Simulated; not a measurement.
## 1T-CaBr2 monolayer in a perpendicular field

Aim: how the 1T-CaBr2 monolayer screens a field along its normal, and what the field does to its bands. A positive field points along +c.

Method: plane-wave DFT, PBEsol-D3(BJ), built-in PAW, in the first sound run; inputs show where later runs differ.

## 1. The starting structure

The cell holds 3 atoms: 2 Br and 1 Ca. Its edges and angles: a = 4.270 Å, b = 4.270 Å, c = 37.024 Å, α = 90.0°, β = 90.0°, γ = 120.0°. Vacuum lies along c.

## 2. Relaxation

The starting cell is a guess, so the in-plane lattice and the atoms are relaxed first, with the slab cut off from its images along the normal.

The input, input.yaml:

```yaml
crystal:
  lattice:
    - [4.27, 0.0, 0.0]
    - [-2.135, 3.6979284742, 0.0]
    - [0.0, 0.0, 37.0239250443]
  atoms:
    - { symbol: Br, position: [0.6666666667, 0.3333333333, 0.4591625545] }
    - { symbol: Ca, position: [0.0, 0.0, 0.5] }
    - { symbol: Br, position: [0.3333333333, 0.6666666667, 0.5408374455] }
  periodic: [true, true, false]
kpoints:
  mp_grid: { grid: [12, 12, 1] }
hamiltonian:
  xc: pbesol
  dispersion: d3bj
scf:
  occupations: { method: fermi_dirac, width: 0.05 }
  convergence: { dr2_threshold: 1.0e-09 }
relax:
  f_tol: 0.004
  max_steps: 90
  cell: {}
output:
  write_potential: true
  write_density: true
  volumetric_format: npy
```

The run is started by

```sh
dft run input.yaml --threads 4 --pin off --max-ram 6144MiB --backend cpu --events-out ev --progress --plain --runs-dir out
```

Numbers of over 12 decimals in the logs are rounded to 6 here.

Log:

```text
Warning: relax.cell: scf.convergence.dr2_threshold = 1e-9 eV is looser than the 1.7686320008e-10 eV advised for a relaxation that steers and ends on the stress (1e-10 eV for each atom of the cell: 3, times the square of relax.cell.stress_2d_tol = 0.05 N/m over 13.0 Å (the atoms' height at the walk's start and 5 Å past either face), 3.839e-2 GPa, over a crystal's default 0.05). What an SCF threshold leaves in a stress goes as its square root, and in the free energy as the threshold itself, and one threshold admits the most on a small cell: [figures from the program's tests cut] Set scf.convergence.dr2_threshold to 1.7686320008e-10 eV or tighter. [rest of the remark cut]
Engine: dft, x86_64-unknown-linux-gnu
Pseudopotentials: kind: paw
Pseudopotential: Br, paw, valence charge 7, recommended cutoff 420 eV (normal), Br.paw
Pseudopotential: Ca, paw, valence charge 10, recommended cutoff 420 eV (normal), Ca.paw
Functional definition: PBEsol
  exchange = pbesol_x
  correlation = pbesol_c
Crystal: 3 atoms, lattice volume = 584.613 Å³
Basis set: ecut = 420 eV, 11361 PW (Γ), exchange–correlation on 60×60×500 points (8 copies of the dense FFT grid, shifted against one another)
Bands: 16, of which v1, the nominal top of the filled ones, is band 12 counted from 1 (11 counted from 0)
Symmetry: 12 space group operations
Space group: P-3m1 (ITA 164), of the structure as read, at distance tolerance 8.4e-5 Å
k-points: 19 of 144
Non-local potential: Br, projectors of the file, l = 0: 2, l = 1: 2, l = 2: 2
Non-local potential: Ca, projectors of the file, l = 0: 3, l = 1: 2, l = 2: 2
PAW form: soft (Blöchl's): semilocal exchange-correlation on the pseudo side does not see the compensation charge
PAW frozen core: Br, regenerated for the run's functional, and the local potential with it (the file was generated under x = pbe(κ = 0.804, μ = 0.219515), c = pbe(β = 0.066725))
PAW frozen core: Ca, regenerated for the run's functional, and the local potential with it (the file was generated under x = pbe(κ = 0.804, μ = 0.219515), c = pbe(β = 0.066725))
PAW one-centre angular grid: Br, 110 points (default); XC on 64 Gauss nodes
PAW one-centre angular grid: Ca, 110 points (default); XC on 64 Gauss nodes
Initial density: superposition of atomic densities (neutral atoms: chi_scale 0, normalization atom), corrected by the library's trained network
Initial wavefunctions: pseudopotential atomic-orbital guess
Functional: x = pbesol(κ = 0.804, μ = 0.123457), c = pbesol(β = 0.046)
SCF iter   1: F=—  HF=-7273.230976 eV  |F-HF|=—  |Δ(HF+E_count)|=         —  Δρ=7.89e-4  dr2=6.33e-3  ethr=1.77e-3  ⟨swp⟩=21.7  Hψ=3927  notcnv=0
preconditioner: auto → Resta (q_TF=auto, 1.602 Å⁻¹)  ε∞=1.4  [insulator: Δε(μ)=4.946 eV  Ē_g=9.995 eV  σ=0.050 eV  W_gap=1.00  n_scr=18 (ndim 8)  ℏωp=6.1 eV  f_vac=0.809  D(μ)=0.00/eV (n_scr^D=0)  ε∞_Penn≈1.4  vacuum switching on, ρ_ref=7.2e-3 e/Å³]
SCF iter   2: F=—  HF=-7273.231343 eV  |F-HF|=—  |Δ(HF+E_count)|=   3.67e-4  Δρ=4.26e-4  dr2=8.28e-4  ethr=2.64e-5  ⟨swp⟩=2.9  Hψ=813  notcnv=0
SCF iter   3: F=—  HF=-7273.231330 eV  |F-HF|=—  |Δ(HF+E_count)|=   1.34e-5  Δρ=1.48e-4  dr2=1.61e-4  ethr=3.45e-6  ⟨swp⟩=2.8  Hψ=680  notcnv=0
SCF iter   4: F=—  HF=-7273.231382 eV  |F-HF|=—  |Δ(HF+E_count)|=   5.23e-5  Δρ=3.93e-5  dr2=5.54e-6  ethr=6.69e-7  ⟨swp⟩=2.5  Hψ=456  notcnv=0
SCF iter   5: F=—  HF=-7273.231388 eV  |F-HF|=—  |Δ(HF+E_count)|=   5.72e-6  Δρ=9.38e-6  dr2=9.58e-7  ethr=2.31e-8  ⟨swp⟩=2.7  Hψ=585  notcnv=0
SCF iter   6: F=—  HF=-7273.231164 eV  |F-HF|=—  |Δ(HF+E_count)|=   2.24e-4  Δρ=1.71e-6  dr2=2.13e-8  ethr=3.99e-9  ⟨swp⟩=3.2  Hψ=629  notcnv=0
SCF iter   7: F=—  HF=-7273.231164 eV  |F-HF|=—  |Δ(HF+E_count)|=   2.95e-8  Δρ=7.01e-7  dr2=2.27e-9  ethr=8.88e-11  ⟨swp⟩=2.6  Hψ=598  notcnv=0
SCF iter   8: F=-7273.231164 eV  HF=-7273.231164 eV  |F-HF|=2.57e-10  |Δ(HF+E_count)|=   4.93e-9  Δρ=9.32e-8  dr2=3.68e-11  ethr=4.17e-12  ⟨swp⟩=10.9  Hψ=2233  notcnv=0
SCF 1 converged in 8 iterations: F = -7273.231164 eV  dr2 = 3.68e-11
  greatest PAW one-centre occupation: 0.995 electrons in one spin orbital (limit 2), on the Ca atom at site 1 (counted from 0), in its partial waves of l = 0
relax step   1: F+E_penalty+E_count = -7273.23116356 eV  Δ(F+E_penalty+E_count) = +0.000e0 eV  max|allowed force component| = 1.106e-2 eV/Å  Δτ_max = 0.0000 Å  P = -0.819 N/m  Ω = 584.613 Å³  fix = [c, alpha, beta]  reactions: c -0.000 N/m  (8 SCF iters, accepted)
Crystal: 3 atoms, lattice volume = 573.762 Å³
Basis set: ecut = 420 eV, 11145 PW (Γ), exchange–correlation on 60×60×500 points (8 copies of the dense FFT grid, shifted against one another)
Initial density: handed on by an earlier stage of this run
Initial wavefunctions: those handed on with the density
iter 1 solved again at ethr=1.58e-6 eV; its pass at ethr=3.10e-3 eV (dr2=3.79e-4 eV) is discarded
SCF iter   1: F=—  HF=-7273.244163 eV  |F-HF|=—  |Δ(HF+E_count)|=         —  Δρ=2.26e-4  dr2=4.89e-4  ethr=1.58e-6  ⟨swp⟩=4.3  Hψ=3472  notcnv=0
preconditioner: auto → Resta (q_TF=auto, 1.607 Å⁻¹)  ε∞=1.4  [insulator: Δε(μ)=4.966 eV  Ē_g=10.044 eV  σ=0.050 eV  W_gap=1.00  n_scr=18 (ndim 8)  ℏωp=6.2 eV  f_vac=0.808  D(μ)=0.00/eV (n_scr^D=0)  ε∞_Penn≈1.4  vacuum switching on, ρ_ref=7.3e-3 e/Å³]
SCF iter   2: F=—  HF=-7273.244071 eV  |F-HF|=—  |Δ(HF+E_count)|=   9.25e-5  Δρ=1.16e-4  dr2=1.13e-4  ethr=1.58e-6  ⟨swp⟩=2.8  Hψ=512  notcnv=0
SCF iter   3: F=—  HF=-7273.244079 eV  |F-HF|=—  |Δ(HF+E_count)|=   7.74e-6  Δρ=4.13e-5  dr2=2.82e-5  ethr=4.72e-7  ⟨swp⟩=2.8  Hψ=541  notcnv=0
SCF iter   4: F=—  HF=-7273.244059 eV  |F-HF|=—  |Δ(HF+E_count)|=   1.93e-5  Δρ=1.01e-5  dr2=3.96e-7  ethr=1.18e-7  ⟨swp⟩=2.5  Hψ=466  notcnv=0
SCF iter   5: F=—  HF=-7273.243839 eV  |F-HF|=—  |Δ(HF+E_count)|=   2.20e-4  Δρ=2.23e-6  dr2=2.60e-8  ethr=1.65e-9  ⟨swp⟩=2.9  Hψ=616  notcnv=0
SCF iter   6: F=-7273.243839 eV  HF=-7273.243839 eV  |F-HF|=8.93e-10  |Δ(HF+E_count)|=   6.97e-9  Δρ=4.68e-7  dr2=8.38e-10  ethr=4.17e-12  ⟨swp⟩=9.7  Hψ=2597  notcnv=0
SCF 2 converged in 6 iterations: F = -7273.243839 eV  dr2 = 8.38e-10
relax step   2: F+E_penalty+E_count = -7273.24383905 eV  Δ(F+E_penalty+E_count) = -1.268e-2 eV  max|allowed force component| = 1.603e-2 eV/Å  Δτ_max = 0.0215 Å  P = -0.615 N/m  Ω = 573.762 Å³  energy of the carried Pulay correction = +1.199e-4 eV  fix = [c, alpha, beta]  reactions: c -0.000 N/m  (6 SCF iters, accepted)
Crystal: 3 atoms, lattice volume = 544.971 Å³
Basis set: ecut = 420 eV, 10539 PW (Γ), exchange–correlation on 60×60×500 points (8 copies of the dense FFT grid, shifted against one another)
iter 1 solved again at ethr=5.25e-5 eV; its pass at ethr=3.10e-3 eV (dr2=1.26e-2 eV) is discarded
SCF iter   1: F=—  HF=-7273.252631 eV  |F-HF|=—  |Δ(HF+E_count)|=         —  Δρ=7.33e-4  dr2=1.34e-2  ethr=5.25e-5  ⟨swp⟩=3.4  Hψ=3392  notcnv=0
preconditioner: auto → Resta (q_TF=auto, 1.621 Å⁻¹)  ε∞=1.4  [insulator: Δε(μ)=4.808 eV  Ē_g=10.155 eV  σ=0.050 eV  W_gap=1.00  n_scr=18 (ndim 8)  ℏωp=6.4 eV  f_vac=0.807  D(μ)=0.00/eV (n_scr^D=0)  ε∞_Penn≈1.4  vacuum switching on, ρ_ref=7.5e-3 e/Å³]
SCF iter   2: F=—  HF=-7273.249142 eV  |F-HF|=—  |Δ(HF+E_count)|=   3.49e-3  Δρ=3.52e-4  dr2=1.40e-3  ethr=5.25e-5  ⟨swp⟩=2.4  Hψ=531  notcnv=0
SCF iter   3: F=—  HF=-7273.248868 eV  |F-HF|=—  |Δ(HF+E_count)|=   2.74e-4  Δρ=1.48e-4  dr2=1.83e-4  ethr=5.83e-6  ⟨swp⟩=3.4  Hψ=554  notcnv=0
SCF iter   4: F=—  HF=-7273.248886 eV  |F-HF|=—  |Δ(HF+E_count)|=   1.78e-5  Δρ=3.25e-5  dr2=6.80e-6  ethr=7.62e-7  ⟨swp⟩=2.8  Hψ=569  notcnv=0
SCF iter   5: F=—  HF=-7273.248875 eV  |F-HF|=—  |Δ(HF+E_count)|=   1.03e-5  Δρ=8.94e-6  dr2=3.69e-7  ethr=2.83e-8  ⟨swp⟩=2.6  Hψ=654  notcnv=0
SCF iter   6: F=—  HF=-7273.248653 eV  |F-HF|=—  |Δ(HF+E_count)|=   2.22e-4  Δρ=2.27e-6  dr2=3.21e-8  ethr=1.54e-9  ⟨swp⟩=3.1  Hψ=587  notcnv=0
SCF iter   7: F=-7273.248653 eV  HF=-7273.248653 eV  |F-HF|=5.82e-10  |Δ(HF+E_count)|=  7.40e-10  Δρ=4.40e-7  dr2=7.29e-10  ethr=4.17e-12  ⟨swp⟩=10.5  Hψ=2769  notcnv=0
SCF 3 converged in 7 iterations: F = -7273.248653 eV  dr2 = 7.29e-10
relax step   3: F+E_penalty+E_count = -7273.24865306 eV  Δ(F+E_penalty+E_count) = -4.814e-3 eV  max|allowed force component| = 1.916e-1 eV/Å  Δτ_max = 0.0079 Å  P = +0.533 N/m  Ω = 544.971 Å³  energy of the carried Pulay correction = +4.492e-4 eV  fix = [c, alpha, beta]  reactions: c +0.000 N/m  (7 SCF iters, accepted)
[...]
relax step   4: F+E_penalty+E_count = -7273.25183040 eV  Δ(F+E_penalty+E_count) = -3.177e-3 eV  max|allowed force component| = 1.231e-1 eV/Å  Δτ_max = 0.0806 Å  P = -0.031 N/m  Ω = 539.396 Å³  energy of the carried Pulay correction = +5.149e-4 eV  fix = [c, alpha, beta]  reactions: c -0.000 N/m  (8 SCF iters, accepted)
[...]
relax step   5: F+E_penalty+E_count = -7273.25689859 eV  Δ(F+E_penalty+E_count) = -5.068e-3 eV  max|allowed force component| = 1.558e-3 eV/Å  Δτ_max = 0.0417 Å  P = +0.051 N/m  Ω = 546.617 Å³  energy of the carried Pulay correction = +4.299e-4 eV  fix = [c, alpha, beta]  reactions: c +0.000 N/m  (7 SCF iters, accepted)
[...]
relax step   6: F+E_penalty+E_count = -7273.25695069 eV  Δ(F+E_penalty+E_count) = -5.210e-5 eV  max|allowed force component| = 7.653e-4 eV/Å  Δτ_max = 0.0030 Å  P = -0.002 N/m  Ω = 548.480 Å³  energy of the carried Pulay correction = +4.082e-4 eV  fix = [c, alpha, beta]  reactions: c -0.000 N/m  (5 SCF iters, accepted)
Initial wavefunctions: pseudopotential atomic-orbital guess (no wavefunctions were taken with the density)
iter 1 solved again at ethr=5.68e-7 eV; its pass at ethr=3.10e-3 eV (dr2=1.36e-4 eV) is discarded
SCF iter   1: F=—  HF=-7273.256543 eV  |F-HF|=—  |Δ(HF+E_count)|=         —  Δρ=1.65e-5  dr2=2.01e-7  ethr=5.68e-7  ⟨swp⟩=6.2  Hψ=5116  notcnv=0
eigensolver tolerance schedule: the retry pair's looser diagonalisation over-reported the residual by 678.17 of it (diagonalisation noise at 0.14 of the residual, at the tolerance the schedule requests for it); recorded, not acted on — ethr = c·dr2/N_el stays at c = 1.0e-1
preconditioner: auto → Resta (q_TF=auto, 1.620 Å⁻¹)  ε∞=1.4  [insulator: Δε(μ)=4.819 eV  Ē_g=10.155 eV  σ=0.050 eV  W_gap=1.00  n_scr=18 (ndim 8)  ℏωp=6.3 eV  f_vac=0.806  D(μ)=0.00/eV (n_scr^D=0)  ε∞_Penn≈1.4  vacuum switching on, ρ_ref=7.5e-3 e/Å³]
SCF iter   2: F=—  HF=-7273.256506 eV  |F-HF|=—  |Δ(HF+E_count)|=   3.65e-5  Δρ=8.29e-6  dr2=4.98e-8  ethr=8.36e-10  ⟨swp⟩=3.9  Hψ=834  notcnv=0
SCF iter   3: F=—  HF=-7273.256507 eV  |F-HF|=—  |Δ(HF+E_count)|=   2.48e-7  Δρ=9.27e-7  dr2=6.87e-9  ethr=2.08e-10  ⟨swp⟩=2.7  Hψ=590  notcnv=0
SCF iter   4: F=-7273.256507 eV  HF=-7273.256507 eV  |F-HF|=6.55e-11  |Δ(HF+E_count)|=   1.81e-9  Δρ=3.23e-7  dr2=3.29e-10  ethr=4.17e-12  ⟨swp⟩=16.3  Hψ=2933  notcnv=0
SCF 7 converged in 4 iterations: F = -7273.256507 eV  dr2 = 3.29e-10
relax step   7: F+E_penalty+E_count = -7273.25650671 eV  Δ(F+E_penalty+E_count) = +4.440e-4 eV  max|allowed force component| = 7.327e-4 eV/Å  Δτ_max = 0.0000 Å  P = -0.001 N/m  Ω = 548.480 Å³  fix = [c, alpha, beta]  reactions: c -0.000 N/m  stress off target by 1.17e-3 N/m on what of the cell is left free  SCF on the basis re-selected at this cell (its energy is not comparable with the rows above)  (4 SCF iters)
basis re-selected at this cell: Δ(F+E_penalty+E_count) = +4.440e-4 eV, ΔP = +0.001 N/m vs the last step (what re-selecting the basis moved, of the pressure what is left beyond the Pulay correction that the steps carried, after the strain that the cell walked since its last selection, with what the two solves' SCF thresholds leave and, on support functions, any second-order correction that the steps lacked; it is no m [...]
SCF converged after 4 iterations
Free energy (F): -7273.256507 eV
Harris-Foulkes:  -7273.256507 eV  (|F-HF|=6.55e-11)
Internal energy: -7273.256507 eV  (E = F + TS)
E sigma→0 (E₀):  -7273.256507 eV
Fermi energy:    -5.136444 eV
--- Per-component energies (eV) ---
  E_band       = -436.989145
  E_kinetic    = 546.115110
  E_local      = -28428.267802  (includes V_loc(G=0)·N_el)
  E_nonlocal   = 205.912104
  E_hartree    = 13853.420373
  E_xc         = -660.089150
  E_vxc        = -379.463635  (∫ρ·V_xc dr)
  E_paw        = -5242.462825  (= ΣΔE_a)
  E_vpaw       = -88.126147  (= ΣTr[D̂ρ^β])
  E_aug_tail   = -0.000006  (compensation charges beyond the density's cutoff)
  E_ewald      = 12452.261559
  E_disp       = -0.449204  (pairwise vdW)
  E_core_change = 0.303335  (= ΣΔE_core)
  E_smearing   = -0.000000  (= −TS)
  E_closure    = 0.000000  (closes the sum)
  Σ components = -7273.256507   (vs F -7273.256507, Δ=0.00e0)
--- Forces (eV/Å), atoms counted from 1 ---
  atom   1  Br     0.00000000     0.00000000     0.00073271
  atom   2  Ca     0.00000000     0.00000000     0.00000000
  atom   3  Br    -0.00000000    -0.00000000    -0.00073271
  max |Σ_I F_I| component: 8.24e-32 eV/Å
--- 2D stress c σ (N/m, compression-positive) ---
       -0.001173       0.000000      -0.000000
        0.000000      -0.001173      -0.000000
       -0.000000      -0.000000      -0.000000
  P = ½ c Tr σ = -0.0012 N/m
--- Band table (eV; the first three rows and the last of 19) ---
  k-point 0: bands = [... 8 lower, -8.3056, -7.8281, -7.5512, -7.5512, -2.1962, -1.8185, -1.8185, -1.4699]
  k-point 1: bands = [... 8 lower, -8.3053, -7.7496, -7.7166, -7.5939, -2.0240, -1.8555 (-1.8555°), -1.7361, -1.4543]
  k-point 2: bands = [... 8 lower, -8.3042, -8.0991, -7.7064, -7.6771, -2.1471, -1.5148, -1.4095, -1.3709]
  k-point 18: bands = [... 8 lower, -9.1056, -8.4367, -8.2033, -8.2033, -1.4648, -1.3533, -1.3533, -0.1184]
  ° read free of the cell's end (the report's vacuum.weakly_bound_levels)
--- Relaxed structure (6 steps of the walk, 6 accepted, 1 SCFs on fresh bases) ---
  F+E_penalty+E_count = -7273.25650671 eV   max|allowed force component| = 7.327e-4 eV/Å   (the final SCF, on the basis selected at the relaxed cell)
  cell:  # Å, volume = 548.4796 Å³
    - [4.135935, 0.0, 0]
    - [-2.067967, 3.581825, 0]
    - [0, 0, 37.0239250443]
  atoms:
    - { symbol: Br, position: [0.666667, 0.333333, 0.457397] }
    - { symbol: Ca, position: [0, 0, 0.5] }
    - { symbol: Br, position: [0.333333, 0.666667, 0.542603] }
```

The job ended after 22 s (4 threads of Intel Xeon Platinum 8259CL at 2.50GHz (Skylake/Cascade Lake), shared host; peak memory 0.86 GiB; 84 s of CPU time).

The steps of the relaxation:

```tsv
step	energy less that of the first step (eV)	largest force component (eV/Å)	volume (Å³)
1	0.0000	0.0111	584.61
2	-0.0127	0.0160	573.76
3	-0.0175	0.1916	544.97
4	-0.0207	0.1231	539.40
5	-0.0257	0.0016	546.62
6	-0.0258	0.0008	548.48
7*	-0.0253	0.0007	548.48
```

Relaxation steps marked * repeat the geometry before them on a plane-wave basis chosen anew for their cell, so energy and pressure can jump there.

Forces are held to the 12 operations that the run works with; a distortion that breaks them can't arise in this run.

```tsv
cell as run	before	after	change
a (Å)	4.270	4.136	-3.1 %
b (Å)	4.270	4.136	-3.1 %
```

The atoms that moved most (Å, along periodic axes as changes of fractional coordinates times the final cell, across vacuum about the mean position):

```tsv
atom	dx	dy	dz	length
Br3	0.000	0.000	0.065	0.065
Br1	0.000	0.000	-0.065	0.065
```

The relaxed structure:

```xyz
3
Lattice="4.1359 0.0000 0.0000 -2.0680 3.5818 0.0000 0.0000 0.0000 37.0239" Properties=species:S:1:pos:R:3
Br    2.0680    1.1939   16.9346
Ca    0.0000    0.0000   18.5120
Br    0.0000    2.3879   20.0893
```

This step gave:

* gap on the k-mesh: 4.819 eV

The lattice constant a goes from 4.270 to 4.136 Å.

[end of part 1 of 4]

[Logs are printed without paths, hosts, clocks, repeated set-up lines and the standing remarks that a program may print on its own settings, such as how far it seeks lower states.]

[Hosts, paths, dates, database ids (printed as entryN), source tags and the programs' standing remarks are cut or masked in the printed files.]

[Maps of the electrostatic potential energy from the program leave out the sawtooth potential of an applied field or a dipole correction, so their vacuum need not be flat; planar profiles and work functions include it.]
